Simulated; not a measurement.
# Simulated STM of 2 layers of KF on Pd(100), part 3 of 3

What would an STM show on 2 layers of KF on Pd(100) at several biases?

Plane-wave DFT, PBE-D3(BJ), built-in PAW (the session's first sound run).

So far, work function, upper face (eV): step 2 (relaxing the slab) 3.36; step 3 (band densities for the images) 3.38.

## (4) A changed input

Level of this step: plane-wave DFT, PBE-D3(BJ), built-in PAW; Tersoff-Hamann images.

A run with a changed input: it repeats the earlier run that gave the images with kpoints.mp_grid.grid from [16, 16, 1] to [4, 4, 1]; its output block differs too.

The input, input.yaml:

```yaml
crystal:
  lattice:
    - [3.78302128, 0.0, 0.0]
    - [0.0, 3.78302128, 0.0]
    - [0.0, 0.0, 28.11]
  atoms:
    - { symbol: Pd, position: [0.0, 0.5, 0.3023834934] }
    - { symbol: Pd, position: [0.5, 0.0, 0.3023834934] }
    - { symbol: Pd, position: [0.0, 0.0, 0.3715759516] }
    - { symbol: Pd, position: [0.5, 0.5, 0.3715759516] }
    - { symbol: Pd, position: [0.0, 0.5, 0.4439178857] }
    - { symbol: Pd, position: [0.5, 0.0, 0.4439178857] }
    - { symbol: Pd, position: [0.0, 0.0, 0.5121184407] }
    - { symbol: Pd, position: [0.5, 0.5, 0.5208578574] }
    - { symbol: F, position: [0.5, 0.5, 0.6183598371] }
    - { symbol: K, position: [0.0, 0.0, 0.6194726904] }
    - { symbol: F, position: [0.0, 0.0, 0.7133807089] }
    - { symbol: K, position: [0.5, 0.5, 0.7133215331] }
kpoints:
  mp_grid: { grid: [4, 4, 1] }
hamiltonian:
  xc: pbe
  dispersion: d3bj
scf:
  occupations: { method: fermi_dirac, width: 0.05 }
  convergence: { dr2_threshold: 1.0e-09 }
  n_extra_bands: 25
efield:
  axis: 3
  dipole_correction: true
  ramp_position: 0.97
  ramp_width: 0.06
output:
  band_densities: [{ e_range: [-0.5, 0] }, { e_range: [0, 0.5] }]
  write_potential: true
  write_density: true
  volumetric_format: npy
basis:
  ecutwfc: "600 eV"
```

On the command line:

```
$ dft run input.yaml --threads 4 --pin off --max-ram 6144MiB --backend cpu --events-out ev --progress --plain --runs-dir out
```

Numbers of over 12 decimals in the logs are rounded to 6 here.

Log:

```text
[...]
Crystal: 12 atoms, lattice volume = 402.289 Å³
Basis set: ecut = 600 eV, 13481 PW (Γ)
Bands: 113, of which v1, the nominal top of the filled ones, is band 88 counted from 1 (87 counted from 0)
Symmetry: 8 space group operations
[...]
k-points: 6 of 16
[...]
SCF iter   1: F=—  HF=-60482.167188 eV  |F-HF|=—  |Δ(HF+E_count)|=         —  Δρ=8.75e-3  dr2=2.30e0  ethr=1.77e-3  p=0.146 e·Å  D=6.57e-2 V/Å  ΔV_dip=-1.85 eV  dr2_dipole=3.71e-1  V_vac-E_F(+/−)=2.95/4.79 eV  ⟨swp⟩=6.8  Hψ=2936  notcnv=0  defer=55
[...]
SCF iter  16: F=-60482.104069 eV  HF=-60482.104069 eV  |F-HF|=2.82e-9  |Δ(HF+E_count)|=   1.03e-9  Δρ=4.50e-7  dr2=8.46e-10  ethr=1.00e-12  p=0.135 e·Å  D=6.08e-2 V/Å  ΔV_dip=-1.71 eV  dr2_dipole=2.24e-12  V_vac-E_F(+/−)=3.38/5.08 eV  ⟨swp⟩=17.0  Hψ=3712  notcnv=0
SCF 1 converged in 16 iterations: F = -60482.104069 eV  dr2 = 8.46e-10
[...]
SCF converged after 16 iterations
Free energy (F): -60482.104069 eV
[...]
Internal energy: -60481.987253 eV  (E = F + TS)
E sigma→0 (E₀):  -60482.045661 eV
Entropy (-TS):   -0.116816 eV (-9.735 meV/atom)
Fermi energy:    4.417848 eV
Dipole field:    D = 0.060807 V/Å  (p = 0.135185 e·Å, saw-weighted, corrected)
Work function:   Φ+ = 3.3755 eV   Φ− = 5.0848 eV
[...]
--- Band table (eV; the first three rows and the last of 6) ---
  k-point 0: bands = [... 84 lower, 4.4719, 4.5085, 4.5085, 4.9534, 5.0081, 5.2145, 5.2418, 5.5182, ... 21 higher]
  k-point 1: bands = [... 84 lower, 4.0359, 4.1470, 4.1544, 4.3148, 4.4406, 4.6005, 4.9497, 6.4052, ... 21 higher]
  k-point 2: bands = [... 84 lower, 3.5170, 3.7004, 3.8017, 3.9904, 4.2866, 4.4167, 5.1138, 5.1712, ... 21 higher]
  k-point 5: bands = [... 84 lower, 4.1653, 4.1653, 4.2305, 4.2572, 6.0742, 6.2171, 6.2171, 6.3455, ... 21 higher]
--- Band densities, each state counted as filled ---
  window                                       electrons  max residual (eV)  cut levels
  e_range: [-0.5, 0]                            9.125000             4.4e-6           0
  e_range: [0, 0.5]                             3.375000             5.2e-6           0
```

The job ended after 12 s (4 threads of Intel Xeon Platinum 8488C (Sapphire Rapids), shared host; peak memory 1.8 GiB; 43 s of CPU time).

| quantity | this run | earlier run | difference |
| --- | --- | --- | --- |
| work function, upper face (eV) | 3.376 | 3.383 | -0.0078 |
| work function, lower face (eV) | 5.085 | 5.134 | -0.049 |
| dipole along the normal (e·Å) | 0.1352 | 0.1384 | -0.0033 |
| decay constant at -0.5 V (Å⁻¹) | 1.071 | 1.037 | 0.034 |
| corrugation at -0.5 V, setpoint from 3 Å (Å) | 0.3740 | 0.3076 | 0.066 |
| decay constant at +0.5 V (Å⁻¹) | 1.309 | 0.9473 | 0.36 |
| corrugation at +0.5 V, setpoint from 3 Å (Å) | 1.042 | 0.1819 | 0.86 |

What moves beyond 0.01 in its unit (for the dipole 0.5 % and 5e-5 e·Å, for corrugations under 0.1 Å a tenth of their size): corrugation at +0.5 V, setpoint from 3 Å (+0.86 Å), decay constant at +0.5 V (+0.362 Å⁻¹), corrugation at -0.5 V, setpoint from 3 Å (+0.0665 Å), work function, lower face (-0.0491 eV) and dipole along the normal (-0.00327 e·Å), among others.

The change shows in the results, which are not taken further.

## (5) A changed input: scf.mixing.preconditioner = "none"

Another changed input: it repeats the earlier run that gave the images with scf.mixing.preconditioner to none; its output block differs too.

Edit input.yaml of step 4 so:

```diff
@@ -19,3 +19,3 @@
 kpoints:
-  mp_grid: { grid: [4, 4, 1] }
+  mp_grid: { grid: [16, 16, 1] }
 hamiltonian:
@@ -27,2 +27,3 @@
   n_extra_bands: 25
+  mixing: { preconditioner: none }
 efield:
```

Log:

```text
[...]
Crystal: 12 atoms, lattice volume = 402.289 Å³
Basis set: ecut = 600 eV, 13481 PW (Γ)
Bands: 113, of which v1, the nominal top of the filled ones, is band 88 counted from 1 (87 counted from 0)
Symmetry: 8 space group operations
[...]
k-points: 45 of 256
[...]
SCF iter   1: F=—  HF=-60482.093963 eV  |F-HF|=—  |Δ(HF+E_count)|=         —  Δρ=8.60e-3  dr2=2.37e0  ethr=1.77e-3  p=0.146 e·Å  D=6.57e-2 V/Å  ΔV_dip=-1.85 eV  dr2_dipole=3.85e-1  V_vac-E_F(+/−)=2.96/4.81 eV  ⟨swp⟩=7.0  Hψ=22107  notcnv=0  defer=447
[...]
SCF iter  23: F=-60482.029686 eV  HF=-60482.029686 eV  |F-HF|=4.15e-10  |Δ(HF+E_count)|=  2.04e-10  Δρ=2.20e-7  dr2=5.14e-10  ethr=1.00e-12  p=0.138 e·Å  D=6.23e-2 V/Å  ΔV_dip=-1.75 eV  dr2_dipole=5.84e-11  V_vac-E_F(+/−)=3.38/5.13 eV  ⟨swp⟩=15.8  Hψ=23935  notcnv=0
SCF 1 converged in 23 iterations: F = -60482.029686 eV  dr2 = 5.14e-10
[...]
SCF converged after 23 iterations
Stability not checked: this state was not tested for a lower state beside it, because the mixer in use, unlike msr1, does not test its closes by its own steps (another_mixer; see scf.mixing.algorithm and scf.lower_state_search)
Free energy (F): -60482.029686 eV
[...]
Internal energy: -60481.888693 eV  (E = F + TS)
E sigma→0 (E₀):  -60481.959189 eV
Entropy (-TS):   -0.140993 eV (-11.749 meV/atom)
Fermi energy:    4.391755 eV
Dipole field:    D = 0.062266 V/Å  (p = 0.138428 e·Å, saw-weighted, corrected)
Work function:   Φ+ = 3.3835 eV   Φ− = 5.1337 eV
[...]
--- Band table (eV; the first three rows and the last of 45) ---
  k-point 0: bands = [... 84 lower, 4.4556, 4.4987, 4.4987, 4.9256, 4.9715, 5.1953, 5.2338, 5.5192, ... 21 higher]
  k-point 1: bands = [... 84 lower, 4.4257, 4.4599, 4.4921, 4.8337, 4.8936, 5.1202, 5.1529, 5.6425, ... 21 higher]
  k-point 2: bands = [... 84 lower, 4.3366, 4.4708, 4.4730, 4.5345, 4.7017, 4.9245, 4.9710, 5.9567, ... 21 higher]
  k-point 44: bands = [... 84 lower, 4.1473, 4.1473, 4.2238, 4.2466, 6.0727, 6.2194, 6.2194, 6.3463, ... 21 higher]
--- Band densities, each state counted as filled ---
  window                                       electrons  max residual (eV)  cut levels
  e_range: [-0.5, 0]                            9.210938             4.8e-6           0
  e_range: [0, 0.5]                             4.101562             1.0e-5           0
```

It took 1.9 min on 4 threads; peak memory 4.1 GiB; 7.6 min of CPU time.

Numbers from this step:

- step between the vacuum levels: -1.750 eV

Tip height over the top atom over a1 and a2. Constant current at the density 4.719e-07 e/Å^3, sample bias -0.5 V.

Ten even steps from '_' (2.88 Å) to '@' (3.19 Å):
```
::::......______________......::
..............::::::............
......::::--------------::::....
......::--==++++++++++==--::....
____..--==++**######**++==--..__
____..--++**##%%%%%%##**++--..__
____::--++##%%@@@@@@%%##++--::__
____::--++##%%@@@@@@%%##++--::__
____::--++##%%@@@@@@%%##++--::__
____..--++**##%%%%%%##**++--..__
____..--==++**######**++==--..__
......::--==++++++++++==--::....
......::::--------------::::....
..............::::::............
::::......______________......::
::::......______________......::
```
Columns: a1 from 0 to 0.938; rows upwards: a2 from 0 to 0.938.

Tip height over the top atom over a1 and a2. Constant current at the density 8.114e-07 e/Å^3, sample bias +0.5 V.

Ten even steps from '_' (2.94 Å) to '@' (3.12 Å):
```
......______________________....
................................
____....::::----------::::....__
____..::--====++++++====--::..__
____..::==++**######**++==::..__
____..--==**##%%%%%%##**==--..__
____..--++##%%@@@@@@%%##++--..__
____..--++##%%@@@@@@%%##++--..__
____..--++##%%@@@@@@%%##++--..__
____..--==**##%%%%%%##**==--..__
____..::==++**######**++==::..__
____..::--====++++++====--::..__
____....::::----------::::....__
................................
......______________________....
......______________________....
```
Columns: a1 from 0 to 0.938; rows upwards: a2 from 0 to 0.938.

| quantity | this run | earlier run | difference |
| --- | --- | --- | --- |
| work function, upper face (eV) | 3.383 | 3.383 | 9.7e-5 |
| work function, lower face (eV) | 5.134 | 5.134 | -1.7e-4 |
| dipole along the normal (e·Å) | 0.1384 | 0.1384 | -2.1e-5 |
| decay constant at -0.5 V (Å⁻¹) | 1.037 | 1.037 | -1.3e-5 |
| corrugation at -0.5 V, setpoint from 3 Å (Å) | 0.3076 | 0.3076 | 6.8e-7 |
| decay constant at +0.5 V (Å⁻¹) | 0.9473 | 0.9473 | -1.4e-5 |
| corrugation at +0.5 V, setpoint from 3 Å (Å) | 0.1819 | 0.1819 | 3.3e-6 |

Nothing in the table moves by 0.01 in its unit (for the dipole 0.5 % and 5e-5 e·Å). The run took 23 SCF cycles against 16.

## (6) Summary of results

```yaml
work_function: 3.38 eV
filled_states_sample_bias_minus_0p1_v_setpoint_the_mean_density_at_3_a: corrugation 0.20 Å, highest over K
filled_states_sample_bias_minus_0p1_v_setpoint_the_mean_density_at_5_a: corrugation 0.027 Å, highest over K
filled_states_sample_bias_minus_0p5_v_setpoint_the_mean_density_at_3_a: corrugation 0.31 Å, highest over K
filled_states_sample_bias_minus_0p5_v_setpoint_the_mean_density_at_5_a: corrugation 0.059 Å, highest over K
filled_states_sample_bias_minus_1_v_setpoint_the_mean_density_at_3_a: corrugation 0.24 Å, highest over K
filled_states_sample_bias_minus_1_v_setpoint_the_mean_density_at_5_a: corrugation 0.035 Å, highest over K
empty_states_sample_bias_plus_0p1_v_setpoint_the_mean_density_at_3_a: corrugation 0.19 Å, highest over K
empty_states_sample_bias_plus_0p1_v_setpoint_the_mean_density_at_5_a: corrugation 0.029 Å, highest over K
empty_states_sample_bias_plus_0p5_v_setpoint_the_mean_density_at_3_a: corrugation 0.18 Å, highest over K
empty_states_sample_bias_plus_0p5_v_setpoint_the_mean_density_at_5_a: corrugation 0.027 Å, highest over K
empty_states_sample_bias_plus_1_v_setpoint_the_mean_density_at_3_a: corrugation 0.18 Å, highest over K
empty_states_sample_bias_plus_1_v_setpoint_the_mean_density_at_5_a: corrugation 0.027 Å, highest over K
```

In words: The bright spots lie over K in the filled states and over K in the empty states, with corrugations from 0.027 to 0.31 Å. Between 3 and 5 Å the density falls as exp(−2κz) with κ from 0.94 to 1.07 Å⁻¹, so the current drops by a factor of 6.5 to 8.4 per ångström. Windows of 0.1 eV or less hold few states of the mesh, so their images are sensitive to sampling. The Tersoff-Hamann model takes an s-wave tip and leaves out forces between tip and sample. The metal is strained in the plane to fit the layer, and one registry was run. Spin-orbit coupling is left out, which matters for the bands of elements this heavy.

[Logs are printed without paths, hosts, clocks, repeated set-up lines and the standing remarks that a program may print on its own settings, such as how far it seeks lower states.]

[Hosts, paths, dates, database ids (printed as entryN), source tags and the programs' standing remarks are cut or masked in the printed files.]
